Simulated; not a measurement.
# F on Pd(100): change of the work function

Wanted: Δφ(θ) for F/Pd(100), starting from the top site.

Main program and level: unnamed code; plane-wave DFT, PBE-D3(BJ), built-in PAW, in the first sound run; inputs show where later runs differ.

### 1. Starting point

The cell holds 4 atoms: 4 Pd. Its edges and angles: a = 2.751 Å, b = 2.751 Å, c = 23.835 Å, α = 90.0°, β = 90.0°, γ = 90.0°. Vacuum lies along c.

### 2. The clean slab

The bare slab comes first, as the zero from which every change is counted. The two lowest layers are held at bulk places and the upper ones relax. The dipole correction removes the false field that a one-sided slab makes across the periodic vacuum, so each face gets a flat vacuum level of its own.

File input.yaml:

```yaml
crystal:
  lattice:
    - [2.7506453788, 0.0, 0.0]
    - [0.0, 2.7506453788, 0.0]
    - [0.0, 0.0, 23.835]
  atoms:
    - { symbol: Pd, position: [0.5, 0.5, 0.3775959723] }
    - { symbol: Pd, position: [0.0, 0.0, 0.4591986574] }
    - { symbol: Pd, position: [0.5, 0.5, 0.5408013426] }
    - { symbol: Pd, position: [0.0, 0.0, 0.6224040277] }
kpoints:
  mp_grid: { grid: [11, 11, 1] }
hamiltonian:
  xc: pbe
  dispersion: d3bj
scf:
  occupations: { method: fermi_dirac, width: 0.1 }
  convergence: { dr2_threshold: 1.0e-08 }
efield:
  axis: 3
  dipole_correction: true
  ramp_position: 0.97
  ramp_width: 0.06
relax:
  f_tol: 0.02
  max_steps: 60
  constraints: [{ sites: [0, 1] }]
output:
  write_potential: true
  write_density: true
  volumetric_format: npy
```

Run with:

```bash
> dft run input.yaml --threads 4 --pin off --max-ram 12288MiB --backend cpu --events-out ev --progress --plain --runs-dir out
```

Numbers of over 12 decimals in the logs are rounded to 6 here.

Output:

```text
Engine: dft, aarch64-unknown-linux-gnu
Pseudopotentials: kind: paw
Pseudopotential: Pd, paw, valence charge 18, recommended cutoff 420 eV (normal), Pd.paw
Functional definition: PBE
  parameter kappa = 0.804
  parameter beta = 0.066725
  exchange = pbe_x(kappa = kappa, mu = beta*pi^2/3)
  correlation = pbe_c(beta = beta)
Crystal: 4 atoms, lattice volume = 180.337 Å³
Basis set: ecut = 420 eV, 3579 PW (Γ), exchange–correlation on 40×40×320 points (8 copies of the dense FFT grid, shifted against one another)
Bands: 44, of which v1, the nominal top of the filled ones, is band 36 counted from 1 (35 counted from 0)
Symmetry: 8 space group operations
k-points: 21 of 121
Non-local potential: Pd, projectors of the file, l = 0: 2, l = 1: 2, l = 2: 2, l = 3: 1
PAW form: soft (Blöchl's): semilocal exchange-correlation on the pseudo side does not see the compensation charge
PAW one-centre angular grid: Pd, 590 points (default); XC on 64 Gauss nodes
Initial density: superposition of atomic densities (neutral atoms: chi_scale 0, normalization atom), corrected by the library's trained network
Initial wavefunctions: pseudopotential atomic-orbital guess
Functional: x = pbe(κ = 0.804, μ = 0.219515), c = pbe(β = 0.066725)
SCF iter   1: F=—  HF=-27891.995625 eV  |F-HF|=—  |Δ(HF+E_count)|=         —  Δρ=8.21e-3  dr2=7.83e-1  ethr=1.77e-3  p=0.000 e·Å  D=1.08e-13 V/Å  ΔV_dip=-0.00 eV  dr2_dipole=9.41e-8  V_vac-E_F(+/−)=4.79/4.79 eV  ⟨swp⟩=8.6  Hψ=4200  notcnv=0  defer=8
efield: sawtooth ramp at fractional position 0.9700 (set: `efield.ramp_position`, or a place that a band, a saddle search or an elastic batch's reference lends), width 0.0600; the density the first Hamiltonian is built on has a dipole p = 0.000 e·Å; the dipole correction subtracts the counter field D = 1.08e-13 V/Å, which shifts the + side's vacuum level by -0.00 eV against the − side's; the planar-averaged density in the ramp window peaks in size at 7.1e-6 e/Å³
preconditioner: auto → LDOS  [metal: Δε(μ)=0.013 eV  Ē_g=7.035 eV  σ=0.100 eV  W_gap=0.03  n_scr=28 (ndim 8)  ℏωp=17.5 eV  f_vac=0.617  D(μ)=8.06/eV (n_scr^D=72)  β→1.0]
SCF iter   2: F=—  HF=-27891.979483 eV  |F-HF|=—  |Δ(HF+E_count)|=   1.61e-2  Δρ=7.04e-3  dr2=1.29e-1  ethr=1.09e-3  p=0.000 e·Å  D=1.61e-5 V/Å  ΔV_dip=-0.00 eV  dr2_dipole=1.69e-7  V_vac-E_F(+/−)=5.14/5.14 eV  ⟨swp⟩=2.7  Hψ=1230  notcnv=0  defer=26
SCF iter   3: F=—  HF=-27891.966949 eV  |F-HF|=—  |Δ(HF+E_count)|=   1.25e-2  Δρ=2.89e-3  dr2=7.72e-2  ethr=1.80e-4  p=0.000 e·Å  D=3.33e-6 V/Å  ΔV_dip=-0.00 eV  dr2_dipole=1.22e-8  V_vac-E_F(+/−)=5.03/5.03 eV  ⟨swp⟩=2.2  Hψ=1422  notcnv=0  defer=26
SCF iter   4: F=—  HF=-27891.964531 eV  |F-HF|=—  |Δ(HF+E_count)|=   2.42e-3  Δρ=7.04e-4  dr2=1.47e-3  ethr=1.07e-4  p=0.000 e·Å  D=1.04e-6 V/Å  ΔV_dip=-0.00 eV  dr2_dipole=3.66e-9  V_vac-E_F(+/−)=5.09/5.09 eV  ⟨swp⟩=1.7  Hψ=928  notcnv=0  defer=26
SCF iter   5: F=—  HF=-27891.964892 eV  |F-HF|=—  |Δ(HF+E_count)|=   3.61e-4  Δρ=2.45e-4  dr2=9.01e-5  ethr=2.05e-6  p=0.000 e·Å  D=2.98e-6 V/Å  ΔV_dip=-0.00 eV  dr2_dipole=3.10e-9  V_vac-E_F(+/−)=5.10/5.10 eV  ⟨swp⟩=2.0  Hψ=1383  notcnv=0  defer=26
SCF iter   6: F=—  HF=-27891.965077 eV  |F-HF|=—  |Δ(HF+E_count)|=   1.85e-4  Δρ=4.93e-5  dr2=6.36e-6  ethr=1.25e-7  p=0.000 e·Å  D=2.56e-7 V/Å  ΔV_dip=-0.00 eV  dr2_dipole=1.05e-10  V_vac-E_F(+/−)=5.09/5.09 eV  ⟨swp⟩=2.0  Hψ=1394  notcnv=0  defer=26
SCF iter   7: F=—  HF=-27891.965078 eV  |F-HF|=—  |Δ(HF+E_count)|=   6.59e-7  Δρ=2.18e-5  dr2=1.13e-6  ethr=8.83e-9  p=0.000 e·Å  D=2.07e-7 V/Å  ΔV_dip=-0.00 eV  dr2_dipole=4.90e-12  V_vac-E_F(+/−)=5.09/5.09 eV  ⟨swp⟩=2.8  Hψ=1609  notcnv=0  defer=26
SCF iter   8: F=—  HF=-27891.965078 eV  |F-HF|=—  |Δ(HF+E_count)|=   2.72e-7  Δρ=7.13e-6  dr2=1.40e-7  ethr=1.57e-9  p=0.000 e·Å  D=7.15e-8 V/Å  ΔV_dip=-0.00 eV  dr2_dipole=3.57e-13  V_vac-E_F(+/−)=5.09/5.09 eV  ⟨swp⟩=2.5  Hψ=1586  notcnv=0  defer=26
SCF iter   9: F=—  HF=-27891.965078 eV  |F-HF|=—  |Δ(HF+E_count)|=   1.32e-7  Δρ=2.66e-6  dr2=1.07e-8  ethr=1.94e-10  p=-0.000 e·Å  D=-2.17e-8 V/Å  ΔV_dip=0.00 eV  dr2_dipole=4.96e-13  V_vac-E_F(+/−)=5.09/5.09 eV  ⟨swp⟩=2.1  Hψ=1357  notcnv=0  defer=26
SCF iter  10: F=-27891.965079 eV  HF=-27891.965079 eV  |F-HF|=1.04e-8  |Δ(HF+E_count)|=   7.48e-8  Δρ=6.03e-7  dr2=5.84e-10  ethr=1.39e-11  p=-0.000 e·Å  D=-3.41e-9 V/Å  ΔV_dip=0.00 eV  dr2_dipole=1.19e-13  V_vac-E_F(+/−)=5.09/5.09 eV  ⟨swp⟩=9.1  Hψ=6022  notcnv=0
SCF 1 converged in 10 iterations: F = -27891.965079 eV  dr2 = 5.84e-10
  greatest PAW one-centre occupation: 0.999 electrons in one spin orbital (limit 2), on the Pd atom at site 3 (counted from 0), in its partial waves of l = 0
relax step   1: F+E_penalty+E_count = -27891.96507858 eV  Δ(F+E_penalty+E_count) = +0.000e0 eV  max|allowed force component| = 2.618e-2 eV/Å  Δτ_max = 0.0000 Å  (10 SCF iters, accepted)
Initial density: handed on by an earlier stage of this run
Initial wavefunctions: those handed on with the density
iter 1 solved again at ethr=7.39e-6 eV; its pass at ethr=3.10e-3 eV (dr2=5.32e-3 eV) is discarded
SCF iter   1: F=—  HF=-27891.965908 eV  |F-HF|=—  |Δ(HF+E_count)|=         —  Δρ=1.31e-3  dr2=5.49e-3  ethr=7.39e-6  p=-0.000 e·Å  D=-4.45e-8 V/Å  ΔV_dip=0.00 eV  dr2_dipole=6.62e-4  V_vac-E_F(+/−)=5.10/5.10 eV  ⟨swp⟩=2.0  Hψ=2810  notcnv=0  defer=26
efield: sawtooth ramp at fractional position 0.9700 (set: `efield.ramp_position`, or a place that a band, a saddle search or an elastic batch's reference lends), width 0.0600; the density the first Hamiltonian is built on has a dipole p = -0.000 e·Å; the dipole correction subtracts the counter field D = -4.45e-8 V/Å, which shifts the + side's vacuum level by +0.00 eV against the − side's; the planar-averaged density in the ramp window peaks in size at 1.5e-7 e/Å³
preconditioner: auto → LDOS  [metal: Δε(μ)=0.016 eV  Ē_g=7.243 eV  σ=0.100 eV  W_gap=0.04  n_scr=28 (ndim 8)  ℏωp=17.5 eV  f_vac=0.616  D(μ)=8.09/eV (n_scr^D=72)  β→1.0]
SCF iter   2: F=—  HF=-27891.965951 eV  |F-HF|=—  |Δ(HF+E_count)|=   4.28e-5  Δρ=9.15e-4  dr2=4.40e-3  ethr=7.39e-6  p=0.002 e·Å  D=1.54e-3 V/Å  ΔV_dip=-0.04 eV  dr2_dipole=8.03e-4  V_vac-E_F(+/−)=5.06/5.09 eV  ⟨swp⟩=2.0  Hψ=1479  notcnv=0  defer=26
SCF iter   3: F=—  HF=-27891.965256 eV  |F-HF|=—  |Δ(HF+E_count)|=   6.95e-4  Δρ=2.58e-4  dr2=3.86e-4  ethr=6.12e-6  p=-0.000 e·Å  D=-2.22e-5 V/Å  ΔV_dip=0.00 eV  dr2_dipole=6.53e-5  V_vac-E_F(+/−)=5.10/5.10 eV  ⟨swp⟩=2.0  Hψ=1388  notcnv=0  defer=26
SCF iter   4: F=—  HF=-27891.965230 eV  |F-HF|=—  |Δ(HF+E_count)|=   2.53e-5  Δρ=1.10e-4  dr2=2.96e-5  ethr=5.36e-7  p=0.000 e·Å  D=9.11e-6 V/Å  ΔV_dip=-0.00 eV  dr2_dipole=1.54e-6  V_vac-E_F(+/−)=5.09/5.09 eV  ⟨swp⟩=2.0  Hψ=1356  notcnv=0  defer=26
SCF iter   5: F=—  HF=-27891.965306 eV  |F-HF|=—  |Δ(HF+E_count)|=   7.55e-5  Δρ=2.17e-5  dr2=2.38e-6  ethr=4.11e-8  p=-0.000 e·Å  D=-1.13e-6 V/Å  ΔV_dip=0.00 eV  dr2_dipole=7.63e-7  V_vac-E_F(+/−)=5.09/5.09 eV  ⟨swp⟩=2.7  Hψ=1501  notcnv=0  defer=26
SCF iter   6: F=—  HF=-27891.965304 eV  |F-HF|=—  |Δ(HF+E_count)|=   1.99e-6  Δρ=1.11e-5  dr2=4.12e-7  ethr=3.30e-9  p=-0.000 e·Å  D=-2.31e-5 V/Å  ΔV_dip=0.00 eV  dr2_dipole=3.00e-8  V_vac-E_F(+/−)=5.09/5.09 eV  ⟨swp⟩=2.0  Hψ=1258  notcnv=0  defer=26
SCF iter   7: F=—  HF=-27891.965304 eV  |F-HF|=—  |Δ(HF+E_count)|=   1.15e-7  Δρ=6.43e-6  dr2=1.52e-7  ethr=5.72e-10  p=-0.000 e·Å  D=-2.28e-5 V/Å  ΔV_dip=0.00 eV  dr2_dipole=2.79e-9  V_vac-E_F(+/−)=5.09/5.09 eV  ⟨swp⟩=1.4  Hψ=969  notcnv=0  defer=26
SCF iter   8: F=—  HF=-27891.965304 eV  |F-HF|=—  |Δ(HF+E_count)|=   1.50e-8  Δρ=2.75e-6  dr2=4.45e-8  ethr=2.11e-10  p=-0.000 e·Å  D=-2.10e-5 V/Å  ΔV_dip=0.00 eV  dr2_dipole=9.69e-10  V_vac-E_F(+/−)=5.09/5.09 eV  ⟨swp⟩=1.3  Hψ=905  notcnv=0  defer=26
SCF iter   9: F=-27891.965304 eV  HF=-27891.965304 eV  |F-HF|=1.52e-8  |Δ(HF+E_count)|=   3.52e-8  Δρ=9.16e-7  dr2=3.20e-9  ethr=1.39e-11  p=-0.000 e·Å  D=-2.17e-5 V/Å  ΔV_dip=0.00 eV  dr2_dipole=2.01e-10  V_vac-E_F(+/−)=5.09/5.09 eV  ⟨swp⟩=8.0  Hψ=6200  notcnv=0
SCF 2 converged in 9 iterations: F = -27891.965304 eV  dr2 = 3.20e-9
  greatest PAW one-centre occupation: 0.999 electrons in one spin orbital (limit 2), on the Pd atom at site 0 (counted from 0), in its partial waves of l = 0
relax step   2: F+E_penalty+E_count = -27891.96530405 eV  Δ(F+E_penalty+E_count) = -2.255e-4 eV  max|allowed force component| = 1.032e-2 eV/Å  Δτ_max = 0.0185 Å  (9 SCF iters, accepted)
NSCF: frozen V_eff on 21 k-points
the band table was solved once a step of the walk had ended and its energy, with any forces and stress, was formed, with the checks that follow a solve (5111 applications of the Hamiltonian). They found nothing against the state; the energy, forces and stress were not computed again (output.eigenvalues in the input reference)
WARN: The output density's exchange-correlation potential varies sharply where the density is thin. Do not read a vacuum level from v_tot or v_xc, or from such a field of the output density. On a cell that repeats whose density bears no net charge and no dipole along the vacuum's axis use v_es (v_loc + v_h of the components); under efield.dipole_correction with no amplitude use v_es + v_field, which holds any externa [...]
SCF converged after 9 iterations
Free energy (F): -27891.965304 eV
Harris-Foulkes:  -27891.965304 eV  (|F-HF|=1.52e-8)
Internal energy: -27891.709827 eV  (E = F + TS)
E sigma→0 (E₀):  -27891.837566 eV
Entropy (-TS):   -0.255477 eV (-63.869 meV/atom)
Fermi energy:    3.069381 eV
Dipole field:    D = -0.000002 V/Å  (p = -0.000002 e·Å, saw-weighted, corrected)
Work function:   Φ+ = 5.0948 eV   Φ− = 5.0947 eV
Levels:          The Fermi level and band energies are counted from a zero that moves with the ramp; work functions are not
--- Per-component energies (eV) ---
  E_band       = -1733.083076
  E_kinetic    = 2054.283676
  E_local      = -120697.767106  (includes V_loc(G=0)·N_el)
  E_nonlocal   = 870.632932
  E_hartree    = 59101.385650
  E_xc         = -672.368212
  E_vxc        = -843.161485  (∫ρ·V_xc dr)
  E_paw        = -15002.311783  (= ΣΔE_a)
  E_vpaw       = -1319.848578  (= ΣTr[D̂ρ^β])
  E_aug_tail   = 0.000903  (compensation charges beyond the density's cutoff)
  E_efield     = 0.000000  (sawtooth field / dipole correction)
  E_vefield    = 0.000001  (∫n·V_field dr)
  E_ewald      = 46456.325262
  E_disp       = -1.891149  (pairwise vdW)
  E_smearing   = -0.255477  (= −TS)
  E_closure    = 0.000000  (closes the sum)
  Σ components = -27891.965304   (vs F -27891.965304, Δ=0.00e0)
--- Forces (eV/Å), atoms counted from 1 ---
  atom   1  Pd     0.00000000     0.00000000    -0.02439342
  atom   2  Pd     0.00000000     0.00000000     0.04153907
  atom   3  Pd    -0.00000000     0.00000000    -0.00684426
  atom   4  Pd    -0.00000000     0.00000000    -0.01032440
  max |Σ_I F_I| component: 2.30e-5 eV/Å
--- Band table (eV; the first three rows and the last of 21) ---
  k-point 0: bands = [... 32 lower, 2.4469, 2.5061, 2.5061, 2.9113, 3.0553, 3.1697, 3.1697, 4.1952, ... 4 higher]
  k-point 1: bands = [... 32 lower, 2.2426, 2.2944, 2.6929, 2.7753, 2.9229, 2.9757, 3.2092, 4.6310, ... 4 higher]
  k-point 2: bands = [... 32 lower, 1.9453, 2.0886, 2.5741, 2.6020, 2.9752, 3.1897, 3.3220, 5.5003, ... 4 higher]
  k-point 20: bands = [... 32 lower, 3.1759, 3.2541, 3.5511, 3.5998, 7.0034, 7.8577, 9.1939, 10.1318, ... 4 higher]
--- Relaxed structure (2 steps of the walk, 2 accepted, 0 SCFs on fresh bases) ---
  F+E_penalty+E_count = -27891.96530405 eV   max|allowed force component| = 1.032e-2 eV/Å
  atoms:
    - { symbol: Pd, position: [0.5, 0.5, 0.377596] }
    - { symbol: Pd, position: [0.0, 0.0, 0.459199] }
    - { symbol: Pd, position: [0.5, 0.5, 0.541300] }
    - { symbol: Pd, position: [0, 0.0, 0.623182] }
```

Wall time 9.8 s (4 threads of Arm Neoverse V1, shared host); peak memory 0.5 GiB; 36 s of CPU time.

Step by step:

| step | energy less that of the first step (eV) | largest force component (eV/Å) |
| --- | --- | --- |
| 1 | 0.0000 | 0.0262 |
| 2 | -0.0002 | 0.0103 |

Forces are held to the 8 operations that the run works with; a distortion that breaks them can't arise in this run.

The atoms that moved most (Å):

| atom | dx | dy | dz | length |
| --- | --- | --- | --- | --- |
| Pd4 | 0.000 | 0.000 | 0.019 | 0.019 |
| Pd3 | 0.000 | 0.000 | 0.012 | 0.012 |

The relaxed structure:

```xyz
4
Lattice="2.7506 0.0000 0.0000 0.0000 2.7506 0.0000 0.0000 0.0000 23.8350" Properties=species:S:1:pos:R:3
Pd    1.3753    1.3753    9.0000
Pd    0.0000    0.0000   10.9450
Pd    1.3753    1.3753   12.9019
Pd    0.0000    0.0000   14.8535
```

Numbers from this step:

```
energy at zero smearing   : -27891.8376 eV
work function, upper face : 5.095 eV
dipole along the normal   : -1.65e-6 e·Å
```

Running mean over 1.945 Å of the planar mean; the ramp of the sawtooth is left out. Electron's electrostatic potential energy less the Fermi level against z:

| z (Å) | electron's electrostatic potential energy less the Fermi level (eV) |
| --- | --- |
| 3.0 | 5.09 |
| 3.5 | 5.09 |
| 4.0 | 5.09 |
| 4.5 | 5.09 |
| 5.0 | 5.09 |
| 5.5 | 5.08 |
| 6.0 | 5.06 |
| 6.5 | 4.95 |
| 7.0 | 4.53 |
| 7.5 | 2.70 |
| 8.0 | -1.68 |
| 8.5 | -6.21 |
| 9.0 | -8.07 |
| 9.5 | -8.41 |
| 10.0 | -8.48 |
| 10.5 | -8.55 |
| 11.0 | -8.60 |
| 11.5 | -8.57 |
| 12.0 | -8.54 |
| 12.5 | -8.58 |
| 13.0 | -8.58 |
| 13.5 | -8.47 |
| 14.0 | -8.40 |
| 14.5 | -8.32 |
| 15.0 | -7.78 |
| 15.5 | -5.10 |
| 16.0 | -0.198 |
| 16.5 | 3.51 |
| 17.0 | 4.72 |
| 17.5 | 4.99 |
| 18.0 | 5.07 |
| 18.5 | 5.09 |
| 19.0 | 5.09 |
| 19.5 | 5.09 |
| 20.0 | 5.09 |
| 20.5 | 5.09 |

The relaxation took 2 steps and lowered the energy by 2.3e-4 eV; the largest force on the free atoms ends at 0.010 eV/Å.

The work function of the upper face is 5.09 eV.

(Part 1 of 5 ends here.)

[Logs are printed without paths, hosts, clocks, repeated set-up lines and the standing remarks that a program may print on its own settings, such as how far it seeks lower states.]

[Hosts, paths, dates, database ids (printed as entryN), source tags and the programs' standing remarks are cut or masked in the printed files.]

[Maps of the electrostatic potential energy from the program leave out the sawtooth potential of an applied field or a dipole correction, so their vacuum need not be flat; planar profiles and work functions include it.]
